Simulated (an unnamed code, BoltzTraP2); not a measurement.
# Band extrema and thermoelectric coefficients of MgTe2Pb (invented, alpha-NaFeO2 type)

How do electrons and holes move in MgTe2Pb (invented, alpha-NaFeO2 type)? Find the band edges, their curvature and the transport coefficients against doping.

Program: the unnamed code. Level of theory: DFT PBEsol, scalar-relativistic, plane waves, PAW. Results are calculated unless marked as measured.

This is a report of a sequence of runs, with most program output left out.

## Step 1: Set-up

Symmetry: R-3m, No. 166, trigonal system. The conventional cell has a = 4.476 Å, b = 4.476 Å, c = 21.928 Å, α = 90.00°, β = 90.00°, γ = 120.00°. Nearest to Mg lie 6 Te at 3.17 Å. Pb has 6 Te at 3.17 Å nearest. Nearest to Te lie 3 Mg at 3.17 Å and 3 Pb at 3.17 Å. Farther neighbours and most contacts between anions are not listed.

## Step 2: A first look on a coarse mesh

A coarse mesh with broad smearing shows cheaply whether there is a gap and how far the cell is from rest. The later settings follow from it.

input.yaml reads:

```yaml
crystal:
  lattice:
    - [2.237993, 1.292106, 7.309254]
    - [-2.237993, 1.292106, 7.309254]
    - [0.0, -2.584212, 7.309254]
  atoms:
    - { symbol: Mg, position: [1.0, 0.0, 0.0] }
    - { symbol: Pb, position: [0.5, 0.5, 0.5] }
    - { symbol: Te, position: [0.25, 0.25, 0.25] }
    - { symbol: Te, position: [0.75, 0.75, 0.75] }
kpoints:
  mp_grid: { grid: [6, 6, 6] }
hamiltonian:
  xc: pbesol
scf:
  occupations: { method: gaussian, width: 0.1 }
output:
  forces: true
  stress: true
  eigenvalues: true
```

Command:

```bash
$ dft run input.yaml --threads 2 --pin off --max-ram 5120MiB --backend cpu --events-out ev --progress --plain --runs-dir out
```

The job ended after 6.8 s (2 threads of Arm Neoverse N1, shared host; peak memory 0.44 GiB; 13 s of CPU time).

This step gave:

* free energy: -27472.0814 eV
* pressure: -1.932 GPa
* energy per atom: -6868.0204 eV
* volume per atom: 31.70 Å³
* VBM k: -0.5, -0.5, -0.5
* CBM k: 0, 0, -0.5
* gap on the ground-state mesh: 0.6768 eV
* direct gap on the ground-state mesh: 1.312 eV

Force by atom:

```csv
atom,x (eV/Å),y (eV/Å),z (eV/Å),size
Mg1,0.000,0.000,0.000,0.000
Pb2,0.000,0.000,0.000,0.000
Te3,0.000,0.000,0.952,0.952
Te4,0.000,0.000,-0.952,0.952
```

The cell starts stretched (-1.9 GPa), and the mesh shows a gap of 0.68 eV.

## Step 3: Rough relaxation

The start is far from rest, so a rough relaxation on the coarse mesh comes first.

Changes to input.yaml since step 2:

```diff
@@ -20 +20,6 @@
   eigenvalues: true
+relax:
+  adjacent_minimum: "off"
+  f_tol: 0.05
+  max_steps: 80
+  cell: { stress_tol: 0.5 }
```

Wall time 35 s (2 threads); peak memory 0.46 GiB.

Step by step:

```csv
step,energy less that of the first step (eV),largest force component (eV/Å),pressure (GPa),volume (Å³)
1,0.0000,0.9516,-1.93,126.82
2,-0.2462,0.0201,-1.31,122.06
3,-0.2620,0.0618,-0.03,118.51
4,-0.2627,0.0026,0.00,118.46
5*,-0.2617,0.0026,0.00,118.46
```

Relaxation steps marked * repeat the geometry before them on a plane-wave basis chosen anew for their cell, so energy and pressure can jump there.

The run keeps the 12 symmetry operations that it works with, so distortions that break them were not tested.

```csv
"conventional cell, symmetrised",before,after,change
a (Å),4.476,4.367,-2.4 %
b (Å),4.476,4.367,-2.4 %
c (Å),21.928,21.518,-1.9 %
volume (Å³/atom),31.70,29.62,-6.6 %
```

The atoms that moved most (Å, as changes of fractional coordinates times the final cell):

```csv
atom,dx,dy,dz,length
Te3,0.000,0.000,0.198,0.198
Te4,0.000,0.000,-0.198,0.198
```

Final coordinates:

```xyz
4
Lattice="2.1835 1.2607 7.1728 -2.1835 1.2607 7.1728 0.0000 -2.5213 7.1728" Properties=species:S:1:pos:R:3 pbc="T T T"
Mg    2.1835    1.2607    7.1728
Pb    0.0000    0.0000   10.7591
Te    0.0000    0.0000    5.5779
Te    0.0000    0.0000   15.9404
```

This step gave:

```yaml
free_energy: -27472.3432 eV
energy_at_zero_smearing: -27472.3429 eV
smearing_term_ts: 5.27e-4 eV
pressure: 0.001680 GPa
energy_per_atom: -6868.0857 eV
volume_per_atom: 29.62 Å³
gap_on_the_ground_state_mesh: 0.1404 eV
direct_gap_on_the_ground_state_mesh: 1.009 eV
```

The relaxation ends with a largest force component of 0.0026 eV/Å and a pressure of 0.00 GPa.

## Step 4: Relaxing the structure

Band edges move by tens of meV for each per cent of volume, so cell and ions are relaxed before anything is read from the bands.

input.yaml reads:

```yaml
crystal:
  lattice:
    - [2.183514644, 1.2606527675, 7.1727566574]
    - [-2.183514644, 1.2606527675, 7.1727566574]
    - [0.0, -2.521305535, 7.1727566574]
  atoms:
    - { symbol: Mg, position: [1.0, 0.0, 0.0] }
    - { symbol: Pb, position: [0.5, 0.5, 0.5] }
    - { symbol: Te, position: [0.2592178352, 0.2592178352, 0.2592178352] }
    - { symbol: Te, position: [0.7407821648, 0.7407821648, 0.7407821648] }
kpoints:
  mp_grid: { grid: [9, 9, 9] }
hamiltonian:
  xc: pbesol
scf:
  occupations: { method: gaussian, width: 0.01 }
output:
  forces: true
  stress: true
  eigenvalues: true
relax:
  adjacent_minimum: "off"
  f_tol: 0.005
  max_steps: 80
  cell: { stress_tol: 0.05 }
```

Run time: 60 s. Hardware: 2 threads; peak memory 0.59 GiB; 2 min of CPU time.

Relaxation path:

```csv
step,energy less that of the first step (eV),largest force component (eV/Å),pressure (GPa),volume (Å³)
1,0.0000,0.0138,0.00,118.46
2,0.0000,0.0135,0.01,118.47
3,-0.0001,0.0009,0.00,118.48
4*,-0.0001,0.0010,0.00,118.48
```

Relaxation steps marked * repeat the geometry before them on a plane-wave basis chosen anew for their cell, so energy and pressure can jump there.

Forces are held to the 12 operations that the run works with; a distortion that breaks them can't arise in this run.

```csv
"conventional cell, symmetrised",before,after,change
a (Å),4.367,4.364,-0.1 %
b (Å),4.367,4.364,-0.1 %
c (Å),21.518,21.548,+0.1 %
volume (Å³/atom),29.62,29.62,+0.0 %
```

Final coordinates:

```cif
data_structure
_symmetry_space_group_name_H-M 'P 1'
_symmetry_Int_Tables_number 1
_cell_length_a 7.6119
_cell_length_b 7.6119
_cell_length_c 7.6119
_cell_angle_alpha 33.318
_cell_angle_beta 33.318
_cell_angle_gamma 33.318
_cell_volume 118.48
loop_
_atom_site_label
_atom_site_type_symbol
_atom_site_fract_x
_atom_site_fract_y
_atom_site_fract_z
_atom_site_occupancy
Mg1 Mg 0.00000 0.00000 0.00000 1
Pb2 Pb 0.50000 0.50000 0.50000 1
Te3 Te 0.25910 0.25910 0.25910 1
Te4 Te 0.74090 0.74090 0.74090 1
```

This step gave:

| Quantity | Value |
| --- | --- |
| free energy | -27472.3501 eV |
| pressure | 2.76e-4 GPa |
| energy per atom | -6868.0875 eV |
| VBM k | 0.4444, 0.4444, 0.4444 |
| CBM k | 0, 0, 0.4444 |
| gap on the ground-state mesh | 0.2625 eV |
| direct gap on the ground-state mesh | 1.084 eV |

## Step 5: Tight relaxation

The runs that follow take small differences, which need a base closer to rest than an ordinary relaxation gives.

input.yaml reads:

```yaml
crystal:
  lattice:
    - [2.1821196139, 1.2598473465, 7.1827473931]
    - [-2.1821196139, 1.2598473465, 7.1827473931]
    - [0.0, -2.5196946929, 7.1827473931]
  atoms:
    - { symbol: Mg, position: [1.0, 0.0, 0.0] }
    - { symbol: Pb, position: [0.5, 0.5, 0.5] }
    - { symbol: Te, position: [0.2591042768, 0.2591042768, 0.2591042768] }
    - { symbol: Te, position: [0.7408957232, 0.7408957232, 0.7408957232] }
kpoints:
  mp_grid: { grid: [9, 9, 9] }
hamiltonian:
  xc: pbesol
scf:
  occupations: { method: fixed }
output:
  forces: true
  stress: true
  eigenvalues: true
relax:
  adjacent_minimum: "off"
  f_tol: 0.001
  max_steps: 60
  cell: { stress_tol: 0.01 }
```

It took 38 s on 2 threads; peak memory 0.57 GiB; 75 s of CPU time.

Little changed from the start: no atom moved by 0.005 Å and no cell edge by 0.1 %.

## Step 6: Band mesh and path

A mesh of 18×18×18 points at fixed density shows where the extrema lie and feeds the interpolation.

input.yaml, the sections that differ from step 5:

```yaml
kpoints:
  mp_grid: { grid: [9, 9, 9] }
  band_path:
    path:
      - [[0.0, 0.0, 0.0], [0.5, 0.5, 0.5], [0.81282344, 0.18717656, 0.5]]
      - [[0.5, -0.18717656, 0.18717656], [0.5, 0.0, 0.0], [0.0, 0.0, 0.0], [0.34358828, -0.34358828, 0.0]]
      - [[0.65641172, 0.0, 0.34358828], [0.5, 0.0, 0.5], [0.0, 0.0, 0.0]]
    npoints: 8
scf:
  occupations: { method: gaussian, width: 0.01 }
  n_extra_bands: 10
output:
  eigenvalues: true
  boltztrap: { nscf_kmesh: [18, 18, 18] }
checkpoint:
  read: start.run
  write: ck
  compress: false
  write_wavefunctions: false
  write_every: 100000
# crystal, hamiltonian: as in step 5
# relax: removed
```

Wall time 98 s (2 threads); peak memory 1.2 GiB; 3.2 min of CPU time.

The electronic bands at the labelled points (eV, zero at the Fermi level of the run; v1 is the highest filled band, c1 the lowest empty one):

```csv
point,v4,v3,v2,v1,c1,c2,c3,c4
Γ,-1.47,-1.47,-1.38,-1.38,1.31,1.72,1.72,3.02
halfway,-1.63,-1.22,-1.22,-0.76,1.16,1.86,1.86,3.08
T,-1.71,-1.15,-1.15,-0.09,0.93,2.04,2.04,2.95
halfway,-2.79,-2.27,-2.27,-1.37,0.87,2.46,2.76,3.79
H2,-4.07,-2.75,-2.64,-1.58,0.53,2.40,3.01,4.37
jump to H0,-4.07,-2.75,-2.64,-1.58,0.53,2.40,3.01,4.37
halfway,-3.70,-3.29,-2.86,-0.83,1.47,1.98,2.02,4.62
L,-3.58,-2.50,-2.36,-1.66,0.06,2.81,2.99,3.77
halfway,-2.09,-1.91,-1.80,-1.21,1.32,2.00,2.54,3.71
Γ,-1.47,-1.47,-1.38,-1.38,1.31,1.72,1.72,3.02
halfway,-3.22,-2.56,-1.11,-0.72,1.54,2.06,2.19,3.11
S0,-3.66,-3.23,-2.34,-1.62,1.00,1.76,3.20,4.39
jump to S2,-3.66,-3.23,-2.34,-1.62,1.00,1.76,3.20,4.39
halfway,-3.04,-2.60,-2.28,-1.80,1.07,1.31,2.61,3.06
F,-3.15,-3.07,-1.40,-1.38,0.83,1.62,1.78,2.24
halfway,-2.46,-1.72,-1.39,-1.12,0.82,2.27,2.52,3.42
Γ,-1.47,-1.47,-1.38,-1.38,1.31,1.72,1.72,3.02
```

On this path the gap is indirect, 0.15 eV, with the valence top at T and the conduction bottom at L. The least direct gap is 1.02 eV.

## Step 7: Locating the extrema

An extremum need not lie on a mesh point. Small steps around each candidate give slope and curvature, and a Newton step moves towards the true extremum.

input.yaml, the sections that differ from step 6:

```yaml
kpoints:
  mp_grid: { grid: [9, 9, 9] }
output:
  eigenvalues: true
  eigenstates:
    kpoints:
      - [0.222222222, -0.5, -0.277777778]
      - [0.238504557, -0.516282334, -0.277777778]
      - [0.231622832, -0.49059939, -0.296578998]
      - [0.27581777, -0.446404453, -0.22418223]
      - [0.240382806, -0.504866114, -0.291072248]
      - [0.227088336, -0.518160584, -0.264483307]
      - [0.271633346, -0.473615574, -0.239880003]
      - [0.195837796, -0.549411124, -0.315675553]
      [... 30 more points cut here ...]
# crystal, hamiltonian, scf, checkpoint: as in step 6
```

The job ended after 22 s (2 threads; peak memory 0.55 GiB).

## Step 8: Locating the extrema

input.yaml, the sections that differ from step 7:

```yaml
output:
  eigenvalues: true
  eigenstates:
    kpoints:
      - [0.247923173, -0.498717603, -0.245185507]
      - [0.253350618, -0.504145048, -0.245185507]
      - [0.25105671, -0.495584066, -0.251452581]
      - [0.265788355, -0.480852421, -0.227320325]
      - [0.253976701, -0.500339641, -0.249616998]
      - [0.249545211, -0.504771131, -0.240754017]
      - [0.264393547, -0.489922794, -0.232552916]
      - [0.239128364, -0.515187978, -0.257818099]
      [... 30 more points cut here ...]
# crystal, kpoints, hamiltonian, scf, checkpoint: as in step 7
```

It took 22 s on 2 threads; peak memory 0.55 GiB; 43 s of CPU time.

## Step 9: Curvature at the band edges

Central differences along 13 directions give the curvature at each extremum. Two step lengths are used, which the caption names.

input.yaml, the sections that differ from step 8:

```yaml
output:
  eigenvalues: true
  eigenstates:
    kpoints:
      - [0.0, 0.0, -0.5]
      - [0.002778361, -0.002778361, -0.5]
      - [0.001604087, 0.001604087, -0.503208175]
      - [0.009145358, 0.009145358, -0.490854642]
      - [0.003098859, -0.000830337, -0.502268522]
      - [0.000830337, -0.003098859, -0.497731478]
      - [0.008431343, 0.004502147, -0.493533255]
      - [-0.004502147, -0.008431343, -0.506466745]
      [... 204 more points cut here ...]
# crystal, kpoints, hamiltonian, scf, checkpoint: as in step 8
```

It took 45 s on 2 threads; peak memory 0.67 GiB; 89 s of CPU time.

Numbers from this step:

```yaml
gap: 0.1462 eV
least_direct_gap_at_the_extrema: 1.019 eV
```

Principal masses from central differences at 0.008 and 0.03 1/Å; none where several bands meet, where no mass tensor could be fitted or where the gap at the point is too small for a parabola. Band extrema:

```csv
band,point,k1,k2,k3,valleys in the zone,degeneracy,E - E_VBM (eV),direct gap there (eV),m1 (m_e),m2 (m_e),m3 (m_e),DOS mass of one valley (m_e),conductivity mass (m_e),non-parabolicity (1/eV)
conduction,L,0,0,-0.5,3,1,0.1462,1.72,0.122,0.189,0.516,0.229,0.195,-
conduction,"(-0.75,-0.5,-0.25)",0.2463,-0.5,-0.2463,6,1,0.2869,2.404,0.145,0.332,0.333,0.252,0.232,-
conduction,"(0.01,0.21,0.21)",0.0112,0.2131,0.2131,6,1,0.8872,1.784,0.149,0.169,0.801,0.272,0.216,-
valence,T,-0.5,-0.5,-0.5,1,1,0,1.019,0.197,0.381,0.381,0.306,0.291,-
```

Cartesian directions of the cell. Directional masses, by row:

```csv
band,point,branch from the edge,offset from the edge (eV),m along 100 (m_e),m along 010 (m_e),m along 001 (m_e),m along 110 (m_e),m along 101 (m_e),m along 011 (m_e),m along 111 (m_e)
conduction,L,1,0,0.122,0.511,0.19,0.198,0.149,0.298,0.201
conduction,"(-0.75,-0.5,-0.25)",1,0,0.324,0.329,0.147,0.331,0.227,0.191,0.242
conduction,"(0.01,0.21,0.21)",1,0,0.346,0.183,0.18,0.512,0.189,0.163,0.233
valence,T,1,0,0.38,0.38,0.197,0.38,0.26,0.26,0.291
```

The refined gap is 0.146 eV, 116 meV under the value on the ground-state mesh, which misses an extremum. Spin–orbit coupling is left out, and with these heavy atoms it can move the edges and change the masses.

(Continued in part 2 of 2.)

[Launcher and loader lines and one remark on files are left out of these logs.]

[Logs are printed without paths, hosts, clocks, repeated set-up lines and the standing remarks that a program may print on its own settings, such as how far it seeks lower states.]

[Hosts, paths, dates, database ids (printed as entryN), source tags and the programs' standing remarks are cut or masked in the printed files.]
